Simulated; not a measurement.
# Simulated STM of 1T-SnSe2, 2 layers, AB

What would an STM show on 1T-SnSe2, 2 layers, AB at several biases?

Method: plane-wave DFT, r2SCAN-D4, built-in PAW, in the first sound run; inputs show where later runs differ.

## (1) The structure

The cell holds 6 atoms: 4 Se and 2 Sn. Cell: a = 3.870 Å, b = 3.870 Å, c = 45.621 Å, α = 90.0°, β = 90.0°, γ = 120.0°. Vacuum lies along c.

## (2) Relaxing the slab

The starting cell is a guess, so the in-plane lattice and the atoms are relaxed first, with the slab cut off from its images along the normal.

The input, input.yaml:

```yaml
crystal:
  lattice:
    - [3.87, 0.0, 0.0]
    - [-1.935, 3.3515183126, 0.0]
    - [0.0, 0.0, 45.6209780866]
  atoms:
    - { symbol: Se, position: [0.6666666667, 0.3333333333, 0.4197630301] }
    - { symbol: Sn, position: [0.0, 0.0, 0.4428937162] }
    - { symbol: Se, position: [0.3333333333, 0.6666666667, 0.4660244022] }
    - { symbol: Se, position: [0.0, 0.0, 0.5339755978] }
    - { symbol: Sn, position: [0.3333333333, 0.6666666667, 0.5571062838] }
    - { symbol: Se, position: [0.6666666667, 0.3333333333, 0.5802369699] }
  periodic: [true, true, false]
kpoints:
  mp_grid: { grid: [8, 8, 1] }
hamiltonian:
  xc: r2scan
  dispersion: d4
scf:
  occupations: { method: fermi_dirac, width: 0.05 }
  convergence: { dr2_threshold: 1.0e-09 }
relax:
  f_tol: 0.015
  max_steps: 90
  cell: {}
output:
  write_potential: true
  write_density: true
  volumetric_format: npy
```

On the command line:

```bash
$ dft run input.yaml --threads 4 --pin off --max-ram 12288MiB --backend cpu --events-out ev --progress --plain --runs-dir out
```

Numbers of over 12 decimals in the logs are rounded to 6 here.

Output:

```text
Warning: relax.cell: scf.convergence.dr2_threshold = 1e-9 eV is looser than the 1.99989145901e-10 eV advised for a relaxation that steers and ends on the stress (1e-10 eV for each atom of the cell: 6, times the square of relax.cell.stress_2d_tol = 0.05 N/m over 17.3 Å (the atoms' height at the walk's start and 5 Å past either face), 2.887e-2 GPa, over a crystal's default 0.05). What an SCF threshold leaves in a stress goes as its square root, and in the free energy as the threshold itself, and one threshold admits the most on a small cell: [figures from the program's tests cut] Set scf.convergence.dr2_threshold to 1.99989145901e-10 eV or tighter. [rest of the remark cut]
Engine: dft, x86_64-unknown-linux-gnu
Pseudopotentials: kind: paw
Pseudopotential: Se, paw, valence charge 16, recommended cutoff 500 eV (meta_gga), Se.paw
Pseudopotential: Sn, paw, valence charge 14, recommended cutoff 500 eV (meta_gga), Sn.paw
Functional definition: r2SCAN
  parameter k0 = 0.174
  parameter k1 = 0.065
  parameter a1 = 4.9479
  exchange = r2scan_x(k0 = k0, k1 = k1, a1 = a1)
  correlation = r2scan_c
Crystal: 6 atoms, lattice volume = 591.721 Å³
Basis set: ecut = 500 eV, 14921 PW (Γ), exchange–correlation on 120×120×1440 points (64 copies of the dense FFT grid, shifted against one another)
Bands: 56, of which v1, the nominal top of the filled ones, is band 46 counted from 1 (45 counted from 0)
Symmetry: 12 space group operations
Space group: P-3m1 (ITA 164), of the structure as read, at distance tolerance 8.4e-5 Å
k-points: 10 of 64
Non-local potential: Se, projectors of the file, l = 0: 2, l = 1: 2, l = 2: 3, l = 3: 1
Non-local potential: Sn, projectors of the file, l = 0: 2, l = 1: 2, l = 2: 2, l = 3: 2
PAW form: soft (Blöchl's): semilocal exchange-correlation on the pseudo side does not see the compensation charge
PAW frozen core: Se, regenerated for the run's functional (the file was generated under x = pbe(κ = 0.804, μ = 0.219515), c = pbe(β = 0.066725))
PAW frozen core: Sn, regenerated for the run's functional (the file was generated under x = pbe(κ = 0.804, μ = 0.219515), c = pbe(β = 0.066725))
PAW one-centre angular grid: Se, 590 points (default); XC on 160 Gauss nodes
PAW one-centre angular grid: Sn, 590 points (default); XC on 249 of its mesh's 2787 points in the sphere
Initial density: superposition of atomic densities (neutral atoms: chi_scale 0, normalization atom), corrected by the library's trained network
Initial wavefunctions: pseudopotential atomic-orbital guess
Functional: x = r2scan, c = r2scan; τ floored in thin density (d = 2e-4 eV/Å³)
SCF iter   1: F=—  HF=-33987.424147 eV  |F-HF|=—  |Δ(HF+E_count)|=         —  Δρ=3.52e-3  dr2=9.05e-2  dr2_τ=5.81e-2  ethr=1.77e-3  ⟨swp⟩=13.7  Hψ=3446  notcnv=0  defer=10
preconditioner: auto → Resta (q_TF=auto, 2.001 Å⁻¹)  ε∞=1.5  [insulator: Δε(μ)=0.876 eV  Ē_g=11.684 eV  σ=0.050 eV  W_gap=1.00  n_scr=94 (ndim 8)  ℏωp=8.6 eV  f_vac=0.760  D(μ)=0.00/eV (n_scr^D=0)  ε∞_Penn≈1.5  vacuum switching on, ρ_ref=9.9e-3 e/Å³]
SCF iter   2: F=—  HF=-33987.552270 eV  |F-HF|=—  |Δ(HF+E_count)|=   1.28e-1  Δρ=1.89e-3  dr2=3.93e-2  dr2_τ=5.21e-4  ethr=9.84e-5  ⟨swp⟩=5.2  Hψ=1534  notcnv=0  defer=46
SCF iter   3: F=—  HF=-33987.553077 eV  |F-HF|=—  |Δ(HF+E_count)|=   8.07e-4  Δρ=1.09e-3  dr2=2.81e-2  dr2_τ=2.75e-4  ethr=4.27e-5  ⟨swp⟩=3.7  Hψ=985  notcnv=0  defer=46
SCF iter   4: F=—  HF=-33987.549744 eV  |F-HF|=—  |Δ(HF+E_count)|=   3.33e-3  Δρ=3.49e-4  dr2=4.57e-4  dr2_τ=1.39e-5  ethr=3.06e-5  ⟨swp⟩=2.9  Hψ=777  notcnv=0  defer=46
SCF iter   5: F=—  HF=-33987.550076 eV  |F-HF|=—  |Δ(HF+E_count)|=   3.32e-4  Δρ=1.18e-4  dr2=5.27e-5  dr2_τ=2.52e-6  ethr=4.97e-7  ⟨swp⟩=3.7  Hψ=1242  notcnv=0  defer=46
SCF iter   6: F=—  HF=-33987.550105 eV  |F-HF|=—  |Δ(HF+E_count)|=   2.90e-5  Δρ=3.51e-5  dr2=4.57e-6  dr2_τ=5.71e-7  ethr=5.73e-8  ⟨swp⟩=3.1  Hψ=992  notcnv=0  defer=46
SCF iter   7: F=—  HF=-33987.549918 eV  |F-HF|=—  |Δ(HF+E_count)|=   1.87e-4  Δρ=6.60e-6  dr2=2.88e-7  dr2_τ=7.99e-9  ethr=4.97e-9  ⟨swp⟩=3.2  Hψ=1162  notcnv=0  defer=46
SCF iter   8: F=—  HF=-33987.549919 eV  |F-HF|=—  |Δ(HF+E_count)|=   2.24e-7  Δρ=2.47e-6  dr2=4.25e-8  dr2_τ=2.06e-9  ethr=3.13e-10  ⟨swp⟩=3.7  Hψ=1212  notcnv=0  defer=46
SCF iter   9: F=—  HF=-33987.549919 eV  |F-HF|=—  |Δ(HF+E_count)|=   4.48e-8  Δρ=9.14e-7  dr2=5.88e-9  dr2_τ=2.21e-10  ethr=4.62e-11  ⟨swp⟩=3.2  Hψ=1130  notcnv=0  defer=46
SCF iter  10: F=-33987.549919 eV  HF=-33987.549919 eV  |F-HF|=7.79e-10  |Δ(HF+E_count)|=   1.16e-8  Δρ=2.49e-7  dr2=4.02e-10  dr2_τ=1.71e-11  ethr=1.09e-12  ⟨swp⟩=13.7  Hψ=4167  notcnv=0
SCF 1 converged in 10 iterations: F = -33987.549919 eV  dr2 = 4.02e-10
  greatest PAW one-centre occupation: 1.000 electrons in one spin orbital (limit 2), on the Se atom at site 3 (counted from 0), in its partial waves of l = 2
relax step   1: F+E_penalty+E_count = -33987.54991873 eV  Δ(F+E_penalty+E_count) = +0.000e0 eV  max|allowed force component| = 5.268e0 eV/Å  Δτ_max = 0.0000 Å  P = +34.875 N/m  Ω = 591.721 Å³  fix = [c, alpha, beta]  reactions: c +0.000 N/m  (10 SCF iters, accepted)
Crystal: 6 atoms, lattice volume = 607.624 Å³
Basis set: ecut = 500 eV, 15377 PW (Γ), exchange–correlation on 120×120×1440 points (64 copies of the dense FFT grid, shifted against one another)
Initial density: handed on by an earlier stage of this run
Initial wavefunctions: those handed on with the density
iter 1 solved again at ethr=2.34e-4 eV; its pass at ethr=3.10e-3 eV (dr2=2.15e-1 eV) is discarded
SCF iter   1: F=—  HF=-33991.030500 eV  |F-HF|=—  |Δ(HF+E_count)|=         —  Δρ=5.06e-3  dr2=2.14e-1  dr2_τ=4.36e-1  ethr=2.34e-4  ⟨swp⟩=4.5  Hψ=3376  notcnv=0
preconditioner: auto → Resta (q_TF=auto, 1.992 Å⁻¹)  ε∞=1.6  [insulator: Δε(μ)=0.826 eV  Ē_g=10.979 eV  σ=0.050 eV  W_gap=1.00  n_scr=94 (ndim 8)  ℏωp=8.5 eV  f_vac=0.754  D(μ)=0.00/eV (n_scr^D=0)  ε∞_Penn≈1.6  vacuum switching on, ρ_ref=8.7e-3 e/Å³]
SCF iter   2: F=—  HF=-33991.087447 eV  |F-HF|=—  |Δ(HF+E_count)|=   5.69e-2  Δρ=2.60e-3  dr2=5.54e-2  dr2_τ=1.06e-3  ethr=2.32e-4  ⟨swp⟩=7.4  Hψ=1370  notcnv=0  defer=4
SCF iter   3: F=—  HF=-33991.083406 eV  |F-HF|=—  |Δ(HF+E_count)|=   4.04e-3  Δρ=1.50e-3  dr2=2.64e-2  dr2_τ=3.22e-4  ethr=6.02e-5  ⟨swp⟩=4.1  Hψ=1060  notcnv=0  defer=21
SCF iter   4: F=—  HF=-33991.082462 eV  |F-HF|=—  |Δ(HF+E_count)|=   9.43e-4  Δρ=7.72e-4  dr2=3.74e-3  dr2_τ=8.44e-5  ethr=2.86e-5  ⟨swp⟩=2.8  Hψ=911  notcnv=0  defer=27
SCF iter   5: F=—  HF=-33991.083226 eV  |F-HF|=—  |Δ(HF+E_count)|=   7.64e-4  Δρ=3.25e-4  dr2=6.31e-4  dr2_τ=5.90e-6  ethr=4.06e-6  ⟨swp⟩=3.3  Hψ=1061  notcnv=0  defer=27
[...]
SCF 3 converged in 11 iterations: F = -33992.293074 eV  dr2 = 4.23e-11
relax step   3: F+E_penalty+E_count = -33992.29307374 eV  Δ(F+E_penalty+E_count) = -1.210e0 eV  max|allowed force component| = 1.273e0 eV/Å  Δτ_max = 0.1944 Å  P = +2.853 N/m  Ω = 606.189 Å³  energy of the carried Pulay correction = -2.200e-4 eV  fix = [c, alpha, beta]  reactions: c +0.000 N/m  (11 SCF iters, accepted)
[...]
relax step   4: F+E_penalty+E_count = -33992.65579866 eV  Δ(F+E_penalty+E_count) = -3.627e-1 eV  max|allowed force component| = 4.588e-1 eV/Å  Δτ_max = 0.1942 Å  P = -0.476 N/m  Ω = 603.222 Å³  energy of the carried Pulay correction = -1.753e-4 eV  fix = [c, alpha, beta]  reactions: c -0.000 N/m  (10 SCF iters, accepted)
[...]
relax step   5: F+E_penalty+E_count = -33992.82826269 eV  Δ(F+E_penalty+E_count) = -1.725e-1 eV  max|allowed force component| = 1.503e-1 eV/Å  Δτ_max = 0.2000 Å  P = -1.434 N/m  Ω = 596.696 Å³  energy of the carried Pulay correction = -7.627e-5 eV  fix = [c, alpha, beta]  reactions: c -0.000 N/m  (10 SCF iters, accepted)
[...]
relax step   6: F+E_penalty+E_count = -33992.90130306 eV  Δ(F+E_penalty+E_count) = -7.304e-2 eV  max|allowed force component| = 1.367e-1 eV/Å  Δτ_max = 0.1786 Å  P = -1.054 N/m  Ω = 586.356 Å³  energy of the carried Pulay correction = +8.297e-5 eV  fix = [c, alpha, beta]  reactions: c -0.000 N/m  (10 SCF iters, accepted)
[...]
relax step   7: F+E_penalty+E_count = -33992.92057981 eV  Δ(F+E_penalty+E_count) = -1.928e-2 eV  max|allowed force component| = 2.916e-2 eV/Å  Δτ_max = 0.1062 Å  P = +0.056 N/m  Ω = 578.702 Å³  energy of the carried Pulay correction = +2.027e-4 eV  fix = [c, alpha, beta]  reactions: c +0.000 N/m  (10 SCF iters, accepted)
[...]
relax step   8: F+E_penalty+E_count = -33992.92185071 eV  Δ(F+E_penalty+E_count) = -1.271e-3 eV  max|allowed force component| = 4.094e-3 eV/Å  Δτ_max = 0.0374 Å  P = -0.036 N/m  Ω = 578.352 Å³  energy of the carried Pulay correction = +2.082e-4 eV  fix = [c, alpha, beta]  reactions: c -0.000 N/m  (10 SCF iters, accepted)
Initial wavefunctions: pseudopotential atomic-orbital guess (no wavefunctions were taken with the density)
iter 1 solved again at ethr=1.74e-7 eV; its pass at ethr=3.10e-3 eV (dr2=1.60e-4 eV) is discarded
SCF iter   1: F=—  HF=-33992.921916 eV  |F-HF|=—  |Δ(HF+E_count)|=         —  Δρ=3.54e-6  dr2=9.84e-9  dr2_τ=2.81e-8  ethr=1.74e-7  ⟨swp⟩=6.5  Hψ=5319  notcnv=0
eigensolver tolerance schedule: the retry pair's looser diagonalisation over-reported the residual by 16232.13 of it (diagonalisation noise at 9.95 of the residual, at the tolerance the schedule requests for it); recorded, not acted on — ethr = c·dr2/N_el stays at c = 1.0e-1
preconditioner: auto → Resta (q_TF=auto, 2.008 Å⁻¹)  ε∞=1.7  [insulator: Δε(μ)=0.889 eV  Ē_g=10.400 eV  σ=0.050 eV  W_gap=1.00  n_scr=82 (ndim 8)  ℏωp=8.7 eV  f_vac=0.716  D(μ)=0.00/eV (n_scr^D=0)  ε∞_Penn≈1.7  vacuum switching on, ρ_ref=7.8e-3 e/Å³]
SCF iter   2: F=—  HF=-33992.921731 eV  |F-HF|=—  |Δ(HF+E_count)|=   1.85e-4  Δρ=1.88e-6  dr2=5.66e-9  dr2_τ=1.68e-9  ethr=1.07e-11  ⟨swp⟩=5.8  Hψ=1906  notcnv=0
SCF iter   3: F=-33992.921731 eV  HF=-33992.921731 eV  |F-HF|=6.00e-9  |Δ(HF+E_count)|=   1.90e-8  Δρ=9.19e-7  dr2=8.87e-10  dr2_τ=3.86e-10  ethr=1.09e-12  ⟨swp⟩=16.8  Hψ=4508  notcnv=0
SCF 9 converged in 3 iterations: F = -33992.921731 eV  dr2 = 8.87e-10
relax step   9: F+E_penalty+E_count = -33992.92173111 eV  Δ(F+E_penalty+E_count) = +1.196e-4 eV  max|allowed force component| = 4.069e-3 eV/Å  Δτ_max = 0.0000 Å  P = -0.041 N/m  Ω = 578.352 Å³  fix = [c, alpha, beta]  reactions: c -0.000 N/m  stress off target by 4.10e-2 N/m on what of the cell is left free  SCF on the basis re-selected at this cell (its energy is not comparable with the rows above)  (3 SCF iters)
basis re-selected at this cell: Δ(F+E_penalty+E_count) = +1.196e-4 eV, ΔP = -0.005 N/m vs the last step (what re-selecting the basis moved, of the pressure what is left beyond the Pulay correction that the steps carried, after the strain that the cell walked since its last selection, with what the two solves' SCF thresholds leave and, on support functions, any second-order correction that the steps lacked; it is no m [...]
WARN: The output density's exchange-correlation potential varies sharply where the density is thin. Do not read a vacuum level from v_tot or v_xc, or from such a field of the output density. On a cell that repeats whose density bears no net charge and no dipole along the vacuum's axis use v_es (v_loc + v_h of the components); under efield.dipole_correction with no amplitude use v_es + v_field, which holds any externa [...]
SCF converged after 3 iterations
Free energy (F): -33992.921731 eV
Harris-Foulkes:  -33992.921731 eV  (|F-HF|=6.00e-9)
Internal energy: -33992.921708 eV  (E = F + TS)
E sigma→0 (E₀):  -33992.921720 eV
Entropy (-TS):   -0.000023 eV (-0.004 meV/atom)
Fermi energy:    -5.846569 eV
--- Per-component energies (eV) ---
  E_band       = -3079.139987
  E_kinetic    = 848.995756
  E_local      = -459016.596698  (includes V_loc(G=0)·N_el)
  E_nonlocal   = -2444.055973
  E_hartree    = 229021.988971
  E_xc         = -1138.823736
  E_vxc        = -627.408976  (∫ρ·V_xc dr)
  E_paw        = -16030.063975  (= ΣΔE_a)
  E_vpaw       = 82.179846  (= ΣTr[D̂ρ^β])
  E_aug_tail   = -0.000841  (compensation charges beyond the density's cutoff)
  E_vtau       = 33.760785  (kinetic-family band-sum trace: ∫τ·v_τ [+ j·A + Jᵃ·Aᵃ] dr)
  E_ewald      = 214771.873693
  E_disp       = -0.650463  (pairwise vdW)
  E_core_change = -5.588441  (= ΣΔE_core)
  E_smearing   = -0.000023  (= −TS)
  E_closure    = 0.000000  (closes the sum)
  Σ components = -33992.921731   (vs F -33992.921731, Δ=0.00e0)
--- Forces (eV/Å), atoms counted from 1 ---
  atom   1  Se    -0.00000000     0.00000000    -0.00035527
  atom   2  Sn     0.00000000     0.00000000    -0.00211433
  atom   3  Se     0.00000000    -0.00000000    -0.00406921
  atom   4  Se     0.00000000     0.00000000     0.00406921
  atom   5  Sn     0.00000000    -0.00000000     0.00211433
  atom   6  Se     0.00000000    -0.00000000     0.00035527
  max |Σ_I F_I| component: 9.25e-18 eV/Å
--- 2D stress c σ (N/m, compression-positive) ---
       -0.040980       0.000000      -0.000000
        0.000000      -0.040980      -0.000000
       -0.000000      -0.000000      -0.000000
  P = ½ c Tr σ = -0.0410 N/m
--- Band table (eV; the first three rows and the last of 10) ---
  k-point 0: bands = [... 42 lower, -6.4808, -6.4808, -6.4246, -6.4246, -4.5167, -3.8474, -2.7035, -2.6939, ... 6 higher]
  k-point 1: bands = [... 42 lower, -7.1461, -6.7941, -6.4010, -6.3188, -3.8202, -3.5788, -2.1136, -1.9378, ... 6 higher]
  k-point 2: bands = [... 42 lower, -7.4428, -6.7700, -6.5164, -6.3980, -4.2230, -4.0648, -1.7944, -1.4212, ... 6 higher]
  k-point 9: bands = [... 42 lower, -7.3912, -7.3745, -7.0681, -6.9674, -4.2591, -4.0225, -0.9653, -0.6849, ... 6 higher]
  the weakly bound empty levels are not read free of the cell's end (no_gap_told)
--- Relaxed structure (8 steps of the walk, 8 accepted, 1 SCFs on fresh bases) ---
  F+E_penalty+E_count = -33992.92173111 eV   max|allowed force component| = 4.069e-3 eV/Å   (the final SCF, on the basis selected at the relaxed cell)
  cell:  # Å, volume = 578.3517 Å³
    - [3.826030, 0, 0]
    - [-1.913015, 3.313439, 0]
    - [0, 0, 45.6209780866]
  atoms:
    - { symbol: Se, position: [0.666667, 0.333333, 0.395525] }
    - { symbol: Sn, position: [-3.2439022227559154e-18, -6.487804445511829e-18, 0.430015] }
    - { symbol: Se, position: [0.333333, 0.666667, 0.464501] }
    - { symbol: Se, position: [3.835942594437697e-19, 7.671885188875398e-19, 0.535499] }
    - { symbol: Sn, position: [0.333333, 0.666667, 0.569985] }
    - { symbol: Se, position: [0.666667, 0.333333, 0.604475] }
```

Run time: 94 s. Hardware: 4 threads of Intel Xeon Platinum 8375C at 2.90GHz (Ice Lake), shared host; peak memory 2.6 GiB.

The steps of the relaxation:

```
step  energy less that of the first step (eV)  largest force component (eV/Å)  volume (Å³)
   1                                   0.0000                          5.2678       591.72
   2                                  -3.5334                          2.8389       607.62
   3                                  -4.7432                          1.2731       606.19
   4                                  -5.1059                          0.4588       603.22
   5                                  -5.2783                          0.1503       596.70
   6                                  -5.3514                          0.1367       586.36
   7                                  -5.3707                          0.0292       578.70
   8                                  -5.3719                          0.0041       578.35
  9*                                  -5.3718                          0.0041       578.35
```

Relaxation steps marked * repeat the geometry before them on a plane-wave basis chosen anew for their cell, so energy and pressure can jump there.

Forces are held to the 12 operations that the run works with; a distortion that breaks them can't arise in this run.

```csv
cell as run,before,after,change
a (Å),3.870,3.826,-1.1 %
b (Å),3.870,3.826,-1.1 %
```

The atoms that moved most (Å, along periodic axes as changes of fractional coordinates times the final cell, across vacuum about the mean position):

```csv
atom,dx,dy,dz,length
Se1,0.000,0.000,-1.106,1.106
Se6,0.000,0.000,1.106,1.106
Sn5,0.000,0.000,0.588,0.588
Sn2,0.000,0.000,-0.588,0.588
Se3,0.000,0.000,-0.069,0.069
Se4,0.000,0.000,0.069,0.069
```

The relaxed structure:

```xyz
6
Lattice="3.8260 0.0000 0.0000 -1.9130 3.3134 0.0000 0.0000 0.0000 45.6210" Properties=species:S:1:pos:R:3
Se    1.9130    1.1045   18.0442
Sn    0.0000    0.0000   19.6177
Se    0.0000    2.2090   21.1910
Se    0.0000    0.0000   24.4300
Sn    0.0000    2.2090   26.0033
Se    1.9130    1.1045   27.5768
```

The lattice constant a goes from 3.870 to 3.826 Å.

(Continued in part 2 of 4.)

[Logs are printed without paths, hosts, clocks, repeated set-up lines and the standing remarks that a program may print on its own settings, such as how far it seeks lower states.]

[Hosts, paths, dates, database ids (printed as entryN), source tags and the programs' standing remarks are cut or masked in the printed files.]
